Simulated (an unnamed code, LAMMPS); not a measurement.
# Amorphous 75SiO2-25GeO2 (mol %) (96 atoms): geometry optimisation, part 4 of 4

Wanted: the relaxed structure of amorphous 75SiO2-25GeO2 (mol %) (96 atoms) and its electronic structure.

unnamed code; Kohn-Sham DFT, PBE, PAW (set soft_2), plane waves.

The cell: 24 Si, 8 Ge and 64 O. The quench rate of 50 K/ps is many orders above laboratory rates. The network of bonds at the start is that of the classical potential that made the cell. Sampling is at Γ alone, for a cell whose shortest periodic width is 11 Å.

So far. Step 4 (Cell and atoms relaxed): The relaxation changed the energy by -58.6 meV/atom, and atoms moved by 0.28 Å r.m.s., 0.62 Å at most.

### 7. Functional HSE06

HSE06 mixes in a quarter of exact exchange at short range, which counters self-interaction, at a higher cost.

This step: Kohn-Sham DFT, HSE06, PAW (set soft_2), plane waves (unnamed code).

File input.yaml:

```yaml
crystal:
  lattice:
    - [10.85229, 0.003, 0.17507]
    - [0.003, 11.33408, -0.11136]
    - [0.17507, -0.11136, 11.53859]
  atoms:
    [... the 96 atom lines of step 6 ...]
kpoints:
  mp_grid: { grid: [1, 1, 1] }
hamiltonian:
  xc: hse06
scf:
  occupations: { method: fermi_dirac, width: 0.025 }
output:
  forces: true
  stress: true
  populations: true
  dos:
    method: { smearing: { sigma: 0.08 } }
    de: 0.05
    projected: { site_lists: { Ge: [Ge], O: [O], Si: [Si] } }
  eigenvalues: true
```

Started as:

```console
dft run input.yaml --threads 4 --pin off --max-ram 8192MiB --backend cpu --events-out ev --progress --plain --runs-dir out
```

Numbers of over 12 decimals in the logs are rounded to 6 here.

The log of the run:

```text
Warning: output.stress: scf.convergence.dr2_threshold = 1e-7 eV (the SCF's general default) is looser than the 1.6e-9 eV advised for a printed stress (1e-10 eV for each atom of the cell: 96, of which 16 are counted). What an SCF threshold leaves in a stress goes as its square root, and in the free energy as the threshold itself, and one threshold admits the most on a small cell: [...]
Warning: output.stress: scf.exx.energy_threshold = 1e-6 eV is looser than the 1.6e-7 eV advised for a stress under a hybrid functional (1e-8 eV for each atom of the cell: 96, of which 16 are counted). Every SCF of the exchange loop can meet its threshold on dr2 while the loop round them stops early: [...]
exact exchange: scf.exx.singularity resolves to wigner_seitz, which cuts the screened interaction at the faces of the exchange supercell's Wigner-Seitz cell, so that each pair interacts once, at the shortest of its separations (the periodic images that this leaves out come, [...]
[...]
Crystal: 96 atoms, lattice volume = 1418.773 Å³
Basis set: ecut = 420 eV, 27707 PW (Γ), exchange–correlation on 150×160×160 points (8 copies of the dense FFT grid, shifted against one another)
Bands: 392, of which v1, the nominal top of the filled ones, is band 296 counted from 1 (295 counted from 0)
Symmetry: 1 space group operations
[...]
k-points: 1
[...]
SCF iter   1: F=—  HF=-86008.300474 eV  |F-HF|=—  |Δ(HF+E_count)|=         —  Δρ=2.14e-3  dr2=9.82e-2  ethr=1.77e-3  ⟨swp⟩=14.0  Hψ=2214  notcnv=0
[...]
SCF iter   4: F=-86008.306717 eV  HF=-86008.306718 eV  |F-HF|=1.13e-6  |Δ(HF+E_count)|=   1.83e-3  Δρ=3.07e-4  dr2=8.47e-4  ethr=5.70e-7  ⟨swp⟩=5.0  Hψ=927  notcnv=0  defer=5
SCF 1 stopped early in 4 iterations: F = -86008.306717 eV  dr2 = 8.47e-4
[...]
Exchange kernel: α = 0.2500, screened, ω = 0.2079 Å⁻¹, Wigner–Seitz truncation, v(0) = 956.0704 eV·Å³, q-mesh 1×1×1, nearest image of the exchange supercell L = 10.85 Å, pair-density grid 54×54×60, without the augmentation charges, whose exchange is taken in its separable form (sized by the pseudopotential files, [...]
Frozen-core exchange: fock
SCF iter   1: F=—  HF=-86020.242078 eV  |F-HF|=—  |Δ(HF+E_count)|=         —  Δρ=8.01e-3  dr2=6.11e-1  ethr=1.43e-6  ⟨swp⟩=15.0  Hψ=2168  notcnv=0
[...]
SCF iter   6: F=—  HF=-86020.197692 eV  |F-HF|=—  |Δ(HF+E_count)|=   2.93e-4  Δρ=7.61e-5  dr2=1.01e-4  ethr=1.06e-7  ⟨swp⟩=4.0  Hψ=934  notcnv=0
SCF iter   7: F=-86020.197662 eV  HF=-86020.197669 eV  |F-HF|=7.31e-6  |Δ(HF+E_count)|=   2.30e-5  Δρ=2.24e-5  dr2=3.03e-5  ethr=1.28e-8  ⟨swp⟩=4.0  Hψ=886  notcnv=0
SCF 2 stopped early in 7 iterations: F = -86020.197662 eV  dr2 = 3.03e-5
  Residual-converged pass: ⟨swp⟩=4.0  Hψ=1046  notcnv=0  max |occ|·‖R‖ = 5.5e-6 eV (tolerance 6.7e-6 eV)  dr2=3.03e-5  dr2_onsite=3.57e-7  max |Δocc| = 0.0e0
hybrid outer 1: dexx = +2.386e-1 eV, tail = 5.29e-4 eV
[...]
Frozen-core exchange: fock
SCF iter   1: F=—  HF=-86020.196443 eV  |F-HF|=—  |Δ(HF+E_count)|=         —  Δρ=5.18e-5  dr2=3.06e-5  ethr=4.47e-7  ⟨swp⟩=17.0  Hψ=1054  notcnv=0
[...]
SCF iter   5: F=—  HF=-86020.196447 eV  |F-HF|=—  |Δ(HF+E_count)|=   3.15e-8  Δρ=1.49e-6  dr2=2.55e-8  ethr=1.50e-11  ⟨swp⟩=5.0  Hψ=975  notcnv=0  defer=12
SCF iter   6: F=-86020.196447 eV  HF=-86020.196447 eV  |F-HF|=1.75e-10  |Δ(HF+E_count)|=   2.24e-9  Δρ=4.06e-7  dr2=6.76e-9  ethr=3.28e-12  ⟨swp⟩=5.0  Hψ=787  notcnv=0  defer=8
SCF 3 converged in 6 iterations: F = -86020.196447 eV  dr2 = 6.76e-9
[...]
hybrid outer 2: dexx = +4.380e-6 eV, tail = 6.50e-8 eV, Δε = 2.41e-3 eV (about 3.67e-5 eV left of the loop's levels), ΔF = 7.42e-3 eV/Å (tail 5.49e-4)
hybrid SCF converged: 2 outer / 13 inner (+4 warm-up), last move |dexx| = 4.38e-6 eV, tail = 6.50e-8 eV
Stability not checked: this state was not tested for a lower state beside it, because the functional holds exact exchange (a hybrid, or Hartree-Fock), whose exchange loop this test does not read (fock_operator; see scf.lower_state_search)
Free energy (F): -86020.196447 eV
Frozen-core exchange: fock
[...]
Internal energy: -86020.196447 eV  (E = F + TS)
E sigma→0 (E₀):  -86020.196447 eV
Fermi energy:    3.305523 eV
[...]
Σ components = -86020.196447   (vs F -86020.196447, Δ=0.00e0)
--- Forces (eV/Å), atoms counted from 1 ---
  atom   1  Si     0.01037560    -0.06738774    -0.03117637
  atom   2  Si    -0.03320043    -0.02969865     0.02898820
  atom   3  Si    -0.00258750    -0.01546414    -0.01013149
  atom   4  Si     0.06142844    -0.02509390     0.05167045
[...]
atom  96  O     -0.33915463     0.06502347     0.56851584
  max |Σ_I F_I| component: 4.30e-4 eV/Å
--- Stress (GPa, compression-positive) ---
       -5.139821       0.056829      -0.009187
        0.056829      -5.046135      -0.085215
       -0.009188      -0.085217      -5.087360
  P = ⅓ Tr σ = -5.0911 GPa (-50.911 kbar)
--- Band table (eV) ---
[...]
--- Löwdin populations: 96 sites ---
  site symbol       q [e]
     0     Si      2.1712
     1     Si      2.1894
     2     Si      2.1476
[...]
95      O      6.7754
  spilling = 0.011014 (of n_electrons = 592.000000)
```

Wall time 2.7 min (4 threads of Intel Xeon 6975P-C (Granite Rapids), shared host); peak memory 4.6 GiB; 10 min of CPU time.

The program notes that the exchange threshold is loose for the stress and the SCF threshold is loose for the stress.

Geometry and reference: those of the single point at the relaxed geometry.

Forces differ from those of the single point at the relaxed geometry by 219 meV/Å r.m.s.; the pressure by -5.1 GPa and the gap by +1.9 eV. It took 2.7 min and 17 cycles; the reference's time can't be set against it, since the two runs asked for unlike analyses.

The run gave:

| Property | Result |
| --- | --- |
| free energy | -86020.1964 eV |
| free energy per atom | -896.0437 eV/atom |
| SCF cycles | 17 |
| pressure | -5.091 GPa |
| r.m.s. force component | 0.2195 eV/Å |
| longest force | 0.7263 eV/Å |
| Fermi energy | 3.306 eV |
| gap (highest filled to lowest empty level) | 6.027 eV |
| spilling of the projection | 0.01101 |

Length of the force by element:

| element | coordination | atoms | mean length of the force (eV/Å) | spread | least | most |
| --- | --- | --- | --- | --- | --- | --- |
| Ge | all | 8 | 0.131 | 0.0527 | 0.0713 | 0.222 |
| O | all | 64 | 0.431 | 0.160 | 0.0275 | 0.726 |
| Si | all | 24 | 0.0904 | 0.032 | 0.0187 | 0.154 |

Löwdin charges by element (they lack the spilled electrons, 0.068 e an atom on average):

| element | coordination | atoms | mean charge (e) | spread | least | most |
| --- | --- | --- | --- | --- | --- | --- |
| Ge | all | 8 | 1.72 | 0.0162 | 1.69 | 1.74 |
| O | all | 64 | -0.803 | 0.0143 | -0.826 | -0.764 |
| Si | all | 24 | 1.84 | 0.0139 | 1.81 | 1.86 |

Charge against the make-up of the first shell:

| Ge neighbours of O | atoms | mean charge (e) |
| --- | --- | --- |
| 0 | 36 | -0.813 |
| 1 | 24 | -0.793 |
| 2 | 4 | -0.779 |

States in the cell by windows of 1 eV, zero at the Fermi level; the larger projections on atomic orbitals stand beside the total:

| from (eV) | to (eV) | total | O p | Si p |
| --- | --- | --- | --- | --- |
| -10 | -9 | 17.0 | 12.1 | 1.8 |
| -9 | -8 | 37.0 | 28.1 | 6.0 |
| -8 | -7 | 35.1 | 27.2 | 4.1 |
| -7 | -6 | 23.7 | 19.4 | 1.9 |
| -6 | -5 | 64.1 | 57.1 | 2.8 |
| -5 | -4 | 83.9 | 78.8 | 1.7 |
| -4 | -3 | 80.3 | 77.8 | 0.6 |
| -3 | -2 | 2.1 | 2.0 | 0.0 |
| -2 | 2 | 0.0 | 0.0 | 0.0 |
| 2 | 3 | 0.6 | 0.1 | 0.0 |
| 3 | 4 | 3.4 | 0.6 | 0.1 |
| 4 | 5 | 8.0 | 1.6 | 0.7 |

Between -26 and -10 eV lie 169 more states.

The stored curve holds about 512 of the 592 electrons; the rest, give or take the few that broadening carries across the Fermi level, lie in deeper levels below its range.

The levels nearest the highest filled one (over half full), pooled over k-points and spins:

| level less the highest filled one (eV) | occupation |
| --- | --- |
| -0.182 | 2 |
| -0.150 | 2 |
| -0.117 | 2 |
| -0.0706 | 2 |
| -0.0229 | 2 |
| 0 | 2 |
| 6.03 | 0 |
| 6.93 | 0 |
| 7.07 | 0 |
| 7.30 | 0 |
| 7.66 | 0 |
| 7.86 | 0 |

### 8. Functional r2SCAN (500 eV)

The meta-GGA r2SCAN uses the kinetic energy density as well as the density and its gradient. Besides, the cutoff goes from 420 to 500 eV.

This step: Kohn-Sham DFT, r2SCAN, PAW (set soft_2), plane waves (unnamed code).

Changes to input.yaml since step 7:

```diff
@@ -10,3 +10,3 @@
 hamiltonian:
-  xc: hse06
+  xc: r2scan
 scf:
```

The log of the run:

```text
[...]
Crystal: 96 atoms, lattice volume = 1418.773 Å³
Basis set: ecut = 500 eV, 35999 PW (Γ), exchange–correlation on 320×360×360 points (64 copies of the dense FFT grid, shifted against one another)
Bands: 392, of which v1, the nominal top of the filled ones, is band 296 counted from 1 (295 counted from 0)
Symmetry: 1 space group operations
[...]
k-points: 1
[...]
SCF iter   1: F=—  HF=-86232.789067 eV  |F-HF|=—  |Δ(HF+E_count)|=         —  Δρ=7.45e-3  dr2=7.49e-1  dr2_τ=7.09e0  ethr=1.77e-3  ⟨swp⟩=5.0  Hψ=1676  notcnv=0  defer=85
[...]
SCF iter   9: F=—  HF=-86234.926318 eV  |F-HF|=—  |Δ(HF+E_count)|=   4.86e-7  Δρ=3.42e-6  dr2=1.77e-7  dr2_τ=1.17e-8  ethr=1.91e-10  ⟨swp⟩=2.0  Hψ=502  notcnv=0  defer=90
SCF iter  10: F=-86234.926318 eV  HF=-86234.926318 eV  |F-HF|=2.51e-8  |Δ(HF+E_count)|=   5.30e-8  Δρ=8.59e-7  dr2=1.36e-8  dr2_τ=9.56e-10  ethr=1.69e-11  ⟨swp⟩=14.0  Hψ=2122  notcnv=0
SCF 1 converged in 10 iterations: F = -86234.926318 eV  dr2 = 1.36e-8
[...]
SCF converged after 10 iterations
Free energy (F): -86234.926318 eV
[...]
Internal energy: -86234.926318 eV  (E = F + TS)
E sigma→0 (E₀):  -86234.926318 eV
Fermi energy:    3.560822 eV
[...]
Σ components = -86234.926318   (vs F -86234.926318, Δ=0.00e0)
--- Forces (eV/Å), atoms counted from 1 ---
  atom   1  Si    -0.00174218    -0.02694020    -0.01420479
  atom   2  Si    -0.04375711     0.00280706     0.01925508
  atom   3  Si     0.00815642     0.01959992    -0.02746103
  atom   4  Si     0.05202848    -0.00188629     0.04154812
[...]
atom  96  O     -0.25143496     0.06035586     0.46495771
  max |Σ_I F_I| component: 7.61e-5 eV/Å
--- Stress (GPa, compression-positive) ---
       -5.047761       0.027895      -0.000182
        0.027893      -4.921207      -0.068043
       -0.000181      -0.068044      -4.961541
  P = ⅓ Tr σ = -4.9768 GPa (-49.768 kbar)
--- Band table (eV) ---
[...]
--- Löwdin populations: 96 sites ---
  site symbol       q [e]
     0     Si      2.1662
     1     Si      2.1841
     2     Si      2.1427
[...]
95      O      6.7746
  spilling = 0.010849 (of n_electrons = 592.000000)
```

Run time: 26 s. Hardware: 4 threads; peak memory 4.1 GiB.

Geometry and reference: those of the single point at the relaxed geometry.

Forces differ from those of the single point at the relaxed geometry by 180 meV/Å r.m.s.; the pressure by -5.0 GPa and the gap by +0.66 eV. It took 26 s and 10 cycles; the reference's time can't be set against it, since the two runs asked for unlike analyses.

### 9. Functional PBEsol

PBEsol restores the gradient expansion of exchange for slowly varying densities and usually gives shorter bonds in solids than PBE.

This step: Kohn-Sham DFT, PBEsol, PAW (set soft_2), plane waves (unnamed code).

Changes to input.yaml since step 8:

```diff
@@ -10,3 +10,3 @@
 hamiltonian:
-  xc: r2scan
+  xc: pbesol
 scf:
```

The log of the run:

```text
[...]
Crystal: 96 atoms, lattice volume = 1418.773 Å³
Basis set: ecut = 420 eV, 27707 PW (Γ), exchange–correlation on 150×160×160 points (8 copies of the dense FFT grid, shifted against one another)
Bands: 392, of which v1, the nominal top of the filled ones, is band 296 counted from 1 (295 counted from 0)
Symmetry: 1 space group operations
[...]
k-points: 1
[...]
SCF iter   1: F=—  HF=-84912.491969 eV  |F-HF|=—  |Δ(HF+E_count)|=         —  Δρ=1.18e-2  dr2=1.57e0  ethr=1.77e-3  ⟨swp⟩=5.0  Hψ=1664  notcnv=0  defer=86
[...]
SCF iter   9: F=—  HF=-84912.044283 eV  |F-HF|=—  |Δ(HF+E_count)|=   7.13e-7  Δρ=2.84e-6  dr2=1.19e-7  ethr=2.25e-10  ⟨swp⟩=2.0  Hψ=601  notcnv=0  defer=87
SCF iter  10: F=-84912.044283 eV  HF=-84912.044283 eV  |F-HF|=3.38e-9  |Δ(HF+E_count)|=   1.45e-7  Δρ=1.74e-6  dr2=3.97e-8  ethr=1.69e-11  ⟨swp⟩=14.0  Hψ=2128  notcnv=0
SCF 1 converged in 10 iterations: F = -84912.044283 eV  dr2 = 3.97e-8
[...]
SCF converged after 10 iterations
Free energy (F): -84912.044283 eV
[...]
Internal energy: -84912.044283 eV  (E = F + TS)
E sigma→0 (E₀):  -84912.044283 eV
Fermi energy:    3.569271 eV
[...]
Σ components = -84912.044283   (vs F -84912.044283, Δ=0.00e0)
--- Forces (eV/Å), atoms counted from 1 ---
  atom   1  Si    -0.02360732     0.01454140     0.05104119
  atom   2  Si     0.04771792     0.00638817    -0.04094961
  atom   3  Si     0.00749963     0.05658507     0.02085171
  atom   4  Si    -0.00272542     0.00199642    -0.01743227
[...]
atom  96  O     -0.05926586     0.08037971     0.22039270
  max |Σ_I F_I| component: 3.70e-5 eV/Å
--- Stress (GPa, compression-positive) ---
       -2.814900      -0.008768       0.001412
       -0.008767      -2.709920      -0.062268
        0.001411      -0.062269      -2.701114
  P = ⅓ Tr σ = -2.7420 GPa (-27.420 kbar)
--- Band table (eV) ---
[...]
--- Löwdin populations: 96 sites ---
  site symbol       q [e]
     0     Si      2.2598
     1     Si      2.2768
     2     Si      2.2358
[...]
95      O      6.7263
  spilling = 0.010986 (of n_electrons = 592.000000)
```

It took 10 s on 4 threads; peak memory 1.9 GiB; 38 s of CPU time.

Geometry and reference: those of the single point at the relaxed geometry.

Forces differ from those of the single point at the relaxed geometry by 81 meV/Å r.m.s.; the pressure by -2.7 GPa and the gap by -0.05 eV.

### 10. The ladder side by side

Each row is set against the single point at the relaxed geometry (Kohn-Sham DFT, PBE, PAW (set soft_2), plane waves; r.m.s. force component 0.00163 eV/Å). Times are for 4 threads of Intel Xeon 6975P-C (Granite Rapids), shared host. The reference's time includes grids, which some other runs skip.

| run | Δ force, r.m.s. (meV/Å) | Δ pressure (GPa) | Δ gap (eV) | cycles | time | host memory (GiB) |
| --- | --- | --- | --- | --- | --- | --- |
| reference | - | - | - | 9 | 10 s | 1.9 |
| functional HSE06 | 219 | -5.08 | 1.89 | 17 | 2.7 min | 4.6 |
| functional r2SCAN (500 eV) | 180 | -4.96 | 0.664 | 10 | 26 s | 4.1 |
| functional PBEsol | 80.7 | -2.73 | -0.05 | 10 | 10 s | 1.9 |

### 11. What came out

```
energy change in the relaxation                  : -58.59 meV/atom
r.m.s. displacement                              : 0.277 Å
largest displacement                             : 0.622 Å
free energy per atom                             : -895.9192 eV/atom
pressure                                         : -0.01193 GPa
r.m.s. force component                           : 0.00163 eV/Å
gap (highest filled to lowest empty level) : 4.133 eV
wall time of the 6 DFT runs                      : 6 min
```

Relaxation lowers the energy by 58.6 meV/atom and moves atoms by 0.28 Å r.m.s.; the r.m.s. force component goes from 0.79 to 0.0016 eV/Å. Displacements are taken in the final cell, so they leave out its strain. By the final cutoffs no bond was broken or made. The cell shrank by 3.4 % in volume. From the first step to the last the energy fell by 5.625 eV, across changes of basis, and the largest move was 0.62 Å (O59). The O-Ge bonds change most in mean length: from 1.727 Å (spread 0.014) to 1.764 Å (spread 0.012). By these cutoffs all Ge atoms have 4, all O atoms have 2 and all Si atoms have 4 bonded neighbours. 100 % of the oxygens bridge two formers (Si and Ge) and 0 % are non-bridging. The highest filled and lowest empty levels differ by 4.13 eV (at Γ alone); a semilocal functional tends to put such gaps too low. In a disordered cell it changes from sample to sample, and tail or defect levels can set it.

Among the changes of functional, dispersion, potentials or spin set against this reference, functional HSE06 moves the forces most, by 219 meV/Å r.m.s. The gap changes by +1.89 eV with HSE06.

Caveats: The network of bonds at the start is that of the classical potential that made the cell; DFT moved the atoms only locally, and no bond changed.

[Logs are printed without paths, hosts, clocks, repeated set-up lines and the standing remarks that a program may print on its own settings, such as how far it seeks lower states.]

[Hosts, paths, dates, database ids (printed as entryN), source tags and the programs' standing remarks are cut or masked in the printed files.]
